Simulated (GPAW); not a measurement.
## Work function of 1T-SiSe2 monolayer at several levels

Wanted: work functions and dipole of 1T-SiSe2 monolayer, with the cost of each level. Where a layer proves gapped, the work function hangs on where the smearing puts the Fermi level, and the band edges take its place.

Main program and level: GPAW 26.7.0; GPAW, PAW setups; layer in a repeated cell with vacuum, relaxation of atoms and in-plane cell, in the first sound run; inputs show where later runs differ.

### Step 1. The structure

The cell holds 3 atoms: 2 Se and 1 Si. Cell: a = 3.510 Å, b = 3.510 Å, c = 17.808 Å, α = 90.0°, β = 90.0°, γ = 120.0°. Vacuum lies along c.

### Step 2. Relaxation

Forces are removed first; all later runs use this geometry.

The input, run.py:

```python
import json
import numpy as np
from ase import Atoms
from ase.filters import FrechetCellFilter
from ase.optimize import BFGS
from gpaw import GPAW, PW

slab = Atoms(
    ['Se', 'Si', 'Se'],
    positions=[
        [1.75500, 1.01325, 8.00000],
        [0.00000, 0.00000, 8.90402],
        [-0.00000, 2.02650, 9.80805]],
    cell=[[3.51, 0.0, 0.0], [-1.755, 3.03975, 0.0], [0.0, 0.0, 17.808]],
    pbc=[True, True, True])

slab.calc = GPAW(mode=PW(600), xc='PBE', kpts={'size': (9, 9, 1), 'gamma': True},
                 occupations={'name': 'fermi-dirac', 'width': 0.05}, nbands='200%',
                 convergence={'density': 1e-05}, maxiter=200,
                 symmetry={'tolerance': 1e-3}, txt='slab.txt')
result = {}
# The in-plane cell is free; stress needs a cell that repeats along all three vectors
path = []
opt = BFGS(FrechetCellFilter(slab, mask=[1, 1, 0, 0, 0, 1]), maxstep=0.2)
opt.attach(lambda: path.append((slab.get_potential_energy(), slab.positions.tolist(), slab.get_forces().tolist())))
result['relaxed'] = bool(opt.run(fmax=0.02, steps=45))
result['path'] = path
result['cell'] = slab.cell.tolist()
print('in-plane lattice', slab.cell.cellpar().round(4)[[0, 1, 5]])
energy = slab.get_potential_energy()
fermi = slab.calc.get_fermi_level()
v = slab.calc.get_electrostatic_potential().mean((0, 1)) - fermi
n = slab.calc.get_pseudo_density().mean((0, 1))
L = slab.cell[2, 2]
z = np.arange(len(v)) * L / len(v)
low, high = slab.positions[:, 2].min(), slab.positions[:, 2].max()
below, above = np.interp([low - 5.8, high + 5.8], z, v)
slopes = [np.interp(x, z, np.gradient(v, z)) for x in (low - 5.8, high + 5.8)]
eps = np.array([[slab.calc.get_eigenvalues(k, s) for k in range(len(slab.calc.get_ibz_k_points()))]
                for s in range(slab.calc.get_number_of_spins())]) - fermi
top, bottom = eps[eps < 0].max(), eps[eps > 0].min()
dipole = slab.get_dipole_moment()[2]
print(f'energy {energy:.4f} eV, Fermi level {fermi:.4f} eV, dipole {dipole:.5f} e A')
print(f'potential 5.8 A off the faces, from the Fermi level: lower {below:.4f} eV, upper {above:.4f} eV')
print(f'slope of the potential there: lower {slopes[0]:.5f}, upper {slopes[1]:.5f} eV/A')
print(f'nearest levels on the mesh: {top:.4f} and {bottom:.4f} eV')
print('magnetic moment', round(slab.get_magnetic_moment(), 3))
result.update(energy=energy, fermi=fermi, dipole=dipole, below=below, above=above, slopes=slopes, edges=[top, bottom],
              z=z.tolist(), v=v.tolist(), n=n.tolist(), positions=slab.positions.tolist(),
              forces=slab.get_forces(apply_constraint=False).tolist(), moments=slab.get_magnetic_moments().tolist())
json.dump(result, open('result.json', 'w'))
```

Command:

```console
OMP_NUM_THREADS=1 OPENBLAS_NUM_THREADS=1 python run.py
```

Output:

```text
Step          Energy          fmax
BFGS:    0       -9.543360        7.030542
BFGS:    1      -11.377030        4.562412
BFGS:    2      -12.663912        2.014625
BFGS:    3      -12.913498        1.033840
BFGS:    4      -13.012991        1.247538
BFGS:    5      -13.104828        1.327136
BFGS:    6      -13.219361        1.057184
BFGS:    7      -13.320667        0.590450
BFGS:    8      -13.365399        0.057049
BFGS:    9      -13.366033        0.000859
in-plane lattice [  3.5107   3.5107 120.    ]
energy -13.3658 eV, Fermi level -1.5410 eV, dipole 0.00057 e A
potential 5.8 A off the faces, from the Fermi level: lower 5.3873 eV, upper 5.3858 eV
slope of the potential there: lower 0.00042, upper 0.00044 eV/A
nearest levels on the mesh: -0.2863 and 0.2793 eV
magnetic moment 0.0
```

Run time: 85 s. Hardware: 1 thread of AMD EPYC 9R45 (Zen 5), shared host; peak memory 0.31 GiB.

This step gave:

```
dipole along the normal                    : 5.74e-4 e·Å
levels nearest the Fermi level on the mesh : -0.2863, 0.2793 eV from the Fermi level
```

Electrostatic potential energy of an electron (without an applied field's), less the Fermi level, planar mean against z:

```csv
z (Å),"electrostatic potential energy of an electron (without an applied field's), less the Fermi level, planar mean (eV)"
0.0,5.39
0.5,5.39
1.0,5.39
1.5,5.39
2.0,5.39
2.5,5.39
3.0,5.39
3.5,5.39
4.0,5.39
4.5,5.38
5.0,5.36
5.5,5.25
6.0,4.76
6.5,2.60
7.0,-5.84
7.5,-17.6
8.0,-7.05
8.5,-7.49
9.0,-11.4
9.5,-5.56
10.0,-11.2
10.5,-15.4
11.0,-1.35
11.5,3.80
12.0,5.03
12.5,5.30
13.0,5.37
13.5,5.38
14.0,5.38
14.5,5.38
15.0,5.39
15.5,5.39
16.0,5.39
16.5,5.39
17.0,5.39
17.5,5.39
```

The pseudo valence density, planar mean oscillates, so the rows of the table below give means over windows of 0.85 Å about each position, cut where the curve ends. Its maxima inside the range that stand out by 2 % of the span (Å: e/Å³): 7.12: 0.339, 7.97: 0.427, 9.84: 0.427, 10.68: 0.339. Its minima: 7.46: 0.196, 8.99: 0.209, 10.35: 0.196.

Pseudo valence density, planar mean against z; means over each step:

```csv
z (Å),"pseudo valence density, planar mean (e/Å³)"
2.97,5.3e-6
3.82,6.5e-5
4.67,7.9e-4
5.52,0.00997
6.37,0.110
7.22,0.278
8.07,0.370
8.92,0.241
9.77,0.370
10.62,0.275
11.47,0.0994
12.32,0.00883
13.17,7.0e-4
14.02,5.8e-5
14.87,4.8e-6
```

The relaxation lowered the energy of the cell by 3.82 eV (energies extrapolated to zero smearing; the optimiser's log prints free energies). The largest force left on a free atom is 8.6e-4 eV/Å.

### Step 3. The slab's potential

With the geometry fixed, the planar mean of the potential gives the vacuum level on each side.

This step: GPAW, PAW setups; slab in vacuum (GPAW 26.7.0).

The cell differs from the one that the last finished run ended in (c 17.808 → 18.877 Å).

Edit run.py of step 2 so:

```diff
@@ -3,4 +3,2 @@
 from ase import Atoms
-from ase.filters import FrechetCellFilter
-from ase.optimize import BFGS
 from gpaw import GPAW, PW
@@ -10,21 +8,14 @@
     positions=[
-        [1.75500, 1.01325, 8.00000],
-        [0.00000, 0.00000, 8.90402],
-        [-0.00000, 2.02650, 9.80805]],
-    cell=[[3.51, 0.0, 0.0], [-1.755, 3.03975, 0.0], [0.0, 0.0, 17.808]],
-    pbc=[True, True, True])
+        [1.75537, 1.01346, 8.00000],
+        [-0.00000, -0.00000, 9.43834],
+        [-0.00000, 2.02693, 10.87669]],
+    cell=[[3.51074, 0.0, 0.0], [-1.75537, 3.04039, 0.0], [0.0, 0.0, 18.8767]],
+    pbc=[True, True, False])
 
-slab.calc = GPAW(mode=PW(600), xc='PBE', kpts={'size': (9, 9, 1), 'gamma': True},
+slab.calc = GPAW(mode=PW(400), xc='PBE', kpts={'size': (9, 9, 1), 'gamma': True},
                  occupations={'name': 'fermi-dirac', 'width': 0.05}, nbands='200%',
                  convergence={'density': 1e-05}, maxiter=200,
+                 poissonsolver={'dipolelayer': 'xy'},
                  symmetry={'tolerance': 1e-3}, txt='slab.txt')
 result = {}
-# The in-plane cell is free; stress needs a cell that repeats along all three vectors
-path = []
-opt = BFGS(FrechetCellFilter(slab, mask=[1, 1, 0, 0, 0, 1]), maxstep=0.2)
-opt.attach(lambda: path.append((slab.get_potential_energy(), slab.positions.tolist(), slab.get_forces().tolist())))
-result['relaxed'] = bool(opt.run(fmax=0.02, steps=45))
-result['path'] = path
-result['cell'] = slab.cell.tolist()
-print('in-plane lattice', slab.cell.cellpar().round(4)[[0, 1, 5]])
 energy = slab.get_potential_energy()
```

Output:

```text
energy -13.3461 eV, Fermi level -1.7594 eV, dipole 0.00001 e A
potential 5.8 A off the faces, from the Fermi level: lower 5.3865 eV, upper 5.3884 eV
slope of the potential there: lower -0.00002, upper 0.00002 eV/A
nearest levels on the mesh: -0.2866 and 0.2797 eV
magnetic moment 0.0
```

The job ended after 6.5 s (1 thread; peak memory 0.18 GiB).

This step gave:

```yaml
dipole_along_the_normal: 9.52e-6 e·Å
levels_nearest_the_fermi_level_on_the_mesh: -0.2866, 0.2797 eV from the Fermi level
upper_work_function: 5.388 eV
lower_work_function: 5.386 eV
upper_ionisation_energy: 5.675 eV
```

The electrostatic potential energy of an electron (without an applied field's), less the Fermi level, planar mean by z:

z (Å), electrostatic potential energy of an electron (without an applied field's), less the Fermi level, planar mean (eV) and a bar from the least value:
```
      0.0        5.4 ##############################
      0.5        5.4 ##############################
      1.0        5.4 ##############################
      1.5        5.4 ##############################
      2.0        5.4 ##############################
      2.5        5.4 ##############################
      3.0        5.4 ##############################
      3.5        5.4 ##############################
      4.0        5.4 ##############################
      4.5        5.4 ##############################
      5.0        5.4 ##############################
      5.5        5.4 ##############################
      6.0        5.3 ##############################
      6.5        4.8 #############################
      7.0        2.9 ###########################
      7.5       -4.9 #################
      8.0      -17.6 
      8.5       -7.6 #############
      9.0       -7.1 ##############
      9.5      -11.6 ########
     10.0       -5.8 ###############
     10.5      -10.3 ##########
     11.0      -16.2 ##
     11.5       -2.0 ####################
     12.0        3.6 ############################
     12.5        5.0 #############################
     13.0        5.3 ##############################
     13.5        5.4 ##############################
     14.0        5.4 ##############################
     14.5        5.4 ##############################
     15.0        5.4 ##############################
     15.5        5.4 ##############################
     16.0        5.4 ##############################
     16.5        5.4 ##############################
     17.0        5.4 ##############################
     17.5        5.4 ##############################
     18.0        5.4 ##############################
     18.5        5.4 ##############################
```

Table of pseudo valence density, planar mean by z:

```csv
z (Å),"pseudo valence density, planar mean (e/Å³)"
0.00,0
0.42,0
1.05,0
1.47,0
2.10,0
2.52,5.4e-7
2.94,1.3e-6
3.57,3.9e-6
3.99,1.5e-5
4.61,1.1e-4
5.03,3.6e-4
5.45,0.00123
6.08,0.00799
6.50,0.0281
7.13,0.163
7.55,0.337
7.97,0.195
8.60,0.410
9.02,0.291
9.65,0.233
10.07,0.352
10.70,0.304
11.12,0.300
11.54,0.257
12.16,0.0521
12.58,0.0150
13.21,0.00228
13.63,6.6e-4
14.05,1.9e-4
14.68,3.1e-5
15.10,9.8e-6
15.73,7.9e-7
16.15,0
16.57,0
17.20,0
17.62,0
18.25,0
18.67,4.3e-7
```

The layer is gapped, so the Fermi level lies somewhere inside the gap, set by smearing and numerics, and these work functions are no property of the material; the band edges below the vacuum level are. The potential is flat to 2.2e-5 eV/Å where it is read, so the vacuum is wide enough.

### Step 4. Self-consistent run: xc = "revPBE"

The same geometry under revPBE, to see how far the functional moves the levels against the vacuum.

Edit run.py of step 3 so:

```diff
@@ -14,3 +14,3 @@
 
-slab.calc = GPAW(mode=PW(400), xc='PBE', kpts={'size': (9, 9, 1), 'gamma': True},
+slab.calc = GPAW(mode=PW(400), xc='revPBE', kpts={'size': (9, 9, 1), 'gamma': True},
                  occupations={'name': 'fermi-dirac', 'width': 0.05}, nbands='200%',
```

Output:

```text
energy -12.5308 eV, Fermi level -1.6522 eV, dipole 0.00001 e A
potential 5.8 A off the faces, from the Fermi level: lower 5.2705 eV, upper 5.2724 eV
slope of the potential there: lower -0.00002, upper 0.00002 eV/A
nearest levels on the mesh: -0.3132 and 0.3062 eV
magnetic moment 0.0
```

The job ended after 6.4 s (1 thread; peak memory 0.18 GiB).

This step gave:

```yaml
dipole_along_the_normal: 9.07e-6 e·Å
levels_nearest_the_fermi_level_on_the_mesh: -0.3132, 0.3062 eV from the Fermi level
upper_work_function: 5.272 eV
lower_work_function: 5.270 eV
upper_ionisation_energy: 5.586 eV
```

Table of electrostatic potential energy of an electron (without an applied field's), less the Fermi level, planar mean by z:

```csv
z (Å),"electrostatic potential energy of an electron (without an applied field's), less the Fermi level, planar mean (eV)"
0.0,5.27
0.5,5.27
1.0,5.27
1.5,5.27
2.0,5.27
2.5,5.27
3.0,5.27
3.5,5.27
4.0,5.27
4.5,5.27
5.0,5.26
5.5,5.24
6.0,5.14
6.5,4.71
7.0,2.77
7.5,-5.02
8.0,-17.7
8.5,-7.66
9.0,-7.14
9.5,-11.6
10.0,-5.92
10.5,-10.4
11.0,-16.3
11.5,-2.13
12.0,3.53
12.5,4.88
13.0,5.18
13.5,5.25
14.0,5.27
14.5,5.27
15.0,5.27
15.5,5.27
16.0,5.27
16.5,5.27
17.0,5.27
17.5,5.27
18.0,5.27
18.5,5.27
```

Pseudo valence density, planar mean against z:

```csv
z (Å),"pseudo valence density, planar mean (e/Å³)"
0.00,0
0.42,0
1.05,0
1.47,0
2.10,0
2.52,5.6e-7
2.94,1.4e-6
3.57,4.3e-6
3.99,1.6e-5
4.61,1.1e-4
5.03,3.6e-4
5.45,0.00121
6.08,0.00784
6.50,0.0279
7.13,0.163
7.55,0.337
7.97,0.196
8.60,0.410
9.02,0.291
9.65,0.233
10.07,0.352
10.70,0.304
11.12,0.299
11.54,0.257
12.16,0.0520
12.58,0.0148
13.21,0.00224
13.63,6.5e-4
14.05,1.9e-4
14.68,3.3e-5
15.10,1.0e-5
15.73,9.1e-7
16.15,0
16.57,0
17.20,0
17.62,0
18.25,0
18.67,4.3e-7
```

Force by atom:

```csv
atom,x (eV/Å),y (eV/Å),z (eV/Å),size
Se1,0.0000,0.0000,-0.0846,0.0846
Si2,0.0000,0.0000,0.0000,0.0000
Se3,0.0000,0.0000,0.0846,0.0846
```

The highest filled level lies 0.313 eV under the Fermi level, so the ionisation energy from the upper face is 5.272 + 0.313 = 5.586 eV, against 5.675 eV in the base run.

### Step 5. Self-consistent run: xc = "RPBE"

The same geometry under RPBE, to see how far the functional moves the levels against the vacuum.

Edit run.py of step 4 so:

```diff
@@ -14,3 +14,3 @@
 
-slab.calc = GPAW(mode=PW(400), xc='revPBE', kpts={'size': (9, 9, 1), 'gamma': True},
+slab.calc = GPAW(mode=PW(400), xc='RPBE', kpts={'size': (9, 9, 1), 'gamma': True},
                  occupations={'name': 'fermi-dirac', 'width': 0.05}, nbands='200%',
```

Output:

```text
energy -12.4173 eV, Fermi level -1.6391 eV, dipole 0.00001 e A
potential 5.8 A off the faces, from the Fermi level: lower 5.2648 eV, upper 5.2668 eV
slope of the potential there: lower -0.00002, upper 0.00002 eV/A
nearest levels on the mesh: -0.3211 and 0.3141 eV
magnetic moment 0.0
```

The job ended after 6.4 s (1 thread; peak memory 0.18 GiB).

This step gave:

```
dipole along the normal                    : 8.91e-6 e·Å
levels nearest the Fermi level on the mesh : -0.3211, 0.3141 eV from the Fermi level
upper work function                        : 5.267 eV
lower work function                        : 5.265 eV
upper ionisation energy                    : 5.588 eV
```

Table of electrostatic potential energy of an electron (without an applied field's), less the Fermi level, planar mean by z:

```csv
z (Å),"electrostatic potential energy of an electron (without an applied field's), less the Fermi level, planar mean (eV)"
0.0,5.27
0.5,5.26
1.0,5.26
1.5,5.26
2.0,5.26
2.5,5.26
3.0,5.26
3.5,5.26
4.0,5.26
4.5,5.26
5.0,5.26
5.5,5.23
6.0,5.13
6.5,4.69
7.0,2.74
7.5,-5.05
8.0,-17.7
8.5,-7.69
9.0,-7.17
9.5,-11.7
10.0,-5.95
10.5,-10.4
11.0,-16.3
11.5,-2.16
12.0,3.51
12.5,4.87
13.0,5.17
13.5,5.24
14.0,5.26
14.5,5.27
15.0,5.27
15.5,5.27
16.0,5.27
16.5,5.27
17.0,5.27
17.5,5.27
18.0,5.27
18.5,5.27
```

The highest filled level lies 0.321 eV under the Fermi level, so the ionisation energy from the upper face is 5.267 + 0.321 = 5.588 eV, against 5.675 eV in the base run.

### Step 6. Self-consistent run: xc = "vdW-DF2"

The same geometry under vdW-DF2, to see how far the functional moves the levels against the vacuum (the van der Waals functionals take revPBE setups).

Edit run.py of step 5 so:

```diff
@@ -14,3 +14,3 @@
 
-slab.calc = GPAW(mode=PW(400), xc='RPBE', kpts={'size': (9, 9, 1), 'gamma': True},
+slab.calc = GPAW(mode=PW(400), xc='vdW-DF2', kpts={'size': (9, 9, 1), 'gamma': True},
                  occupations={'name': 'fermi-dirac', 'width': 0.05}, nbands='200%',
```

Output:

```text
energy -168.6535 eV, Fermi level -1.9877 eV, dipole 0.00001 e A
potential 5.8 A off the faces, from the Fermi level: lower 5.7258 eV, upper 5.7278 eV
slope of the potential there: lower -0.00009, upper 0.00009 eV/A
nearest levels on the mesh: -0.3066 and 0.2985 eV
magnetic moment 0.0
```

It took 11 s on 1 thread; peak memory 0.33 GiB.

This step gave:

```yaml
dipole_along_the_normal: 8.65e-6 e·Å
levels_nearest_the_fermi_level_on_the_mesh: -0.3066, 0.2985 eV from the Fermi level
upper_work_function: 5.728 eV
lower_work_function: 5.726 eV
upper_ionisation_energy: 6.034 eV
```

The highest filled level lies 0.307 eV under the Fermi level, so the ionisation energy from the upper face is 5.728 + 0.307 = 6.034 eV, against 5.675 eV in the base run.

### Step 7. Self-consistent run: xc = "LDA"

The same geometry under LDA, to see how far the functional moves the levels against the vacuum.

Edit run.py of step 6 so:

```diff
@@ -14,3 +14,3 @@
 
-slab.calc = GPAW(mode=PW(400), xc='vdW-DF2', kpts={'size': (9, 9, 1), 'gamma': True},
+slab.calc = GPAW(mode=PW(400), xc='LDA', kpts={'size': (9, 9, 1), 'gamma': True},
                  occupations={'name': 'fermi-dirac', 'width': 0.05}, nbands='200%',
```

Output:

```text
energy -15.1869 eV, Fermi level -2.0518 eV, dipole 0.00001 e A
potential 5.8 A off the faces, from the Fermi level: lower 5.6784 eV, upper 5.6804 eV
slope of the potential there: lower -0.00002, upper 0.00002 eV/A
nearest levels on the mesh: -0.2413 and 0.2346 eV
magnetic moment 0.0
```

Run time: 6.5 s. Hardware: 1 thread; peak memory 0.18 GiB.

This step gave:

| Item | Value |
| --- | --- |
| dipole along the normal | 1.15e-5 e·Å |
| levels nearest the Fermi level on the mesh | -0.2413, 0.2346 eV from the Fermi level |
| upper work function | 5.680 eV |
| lower work function | 5.678 eV |
| upper ionisation energy | 5.922 eV |

The electrostatic potential energy of an electron (without an applied field's), less the Fermi level, planar mean by z:

z (Å), electrostatic potential energy of an electron (without an applied field's), less the Fermi level, planar mean (eV) and a bar from the least value:
```
      0.0        5.7 ##############################
      0.5        5.7 ##############################
      1.0        5.7 ##############################
      1.5        5.7 ##############################
      2.0        5.7 ##############################
      2.5        5.7 ##############################
      3.0        5.7 ##############################
      3.5        5.7 ##############################
      4.0        5.7 ##############################
      4.5        5.7 ##############################
      5.0        5.7 ##############################
      5.5        5.7 ##############################
      6.0        5.6 ##############################
      6.5        5.1 #############################
      7.0        3.1 ###########################
      7.5       -4.6 #################
      8.0      -17.3 
      8.5       -7.3 #############
      9.0       -6.8 ##############
      9.5      -11.3 ########
     10.0       -5.6 ###############
     10.5      -10.0 ##########
     11.0      -15.9 ##
     11.5       -1.7 ####################
     12.0        3.9 ############################
     12.5        5.3 #############################
     13.0        5.6 ##############################
     13.5        5.7 ##############################
     14.0        5.7 ##############################
     14.5        5.7 ##############################
     15.0        5.7 ##############################
     15.5        5.7 ##############################
     16.0        5.7 ##############################
     16.5        5.7 ##############################
     17.0        5.7 ##############################
     17.5        5.7 ##############################
     18.0        5.7 ##############################
     18.5        5.7 ##############################
```

The highest filled level lies 0.241 eV under the Fermi level, so the ionisation energy from the upper face is 5.680 + 0.241 = 5.922 eV, against 5.675 eV in the base run.

(Part 1 of 2 ends here.)

[Logs are printed without paths, hosts, clocks, repeated set-up lines and the standing remarks that a program may print on its own settings, such as how far it seeks lower states.]

[Hosts, paths, dates, database ids (printed as entryN), source tags and the programs' standing remarks are cut or masked in the printed files.]
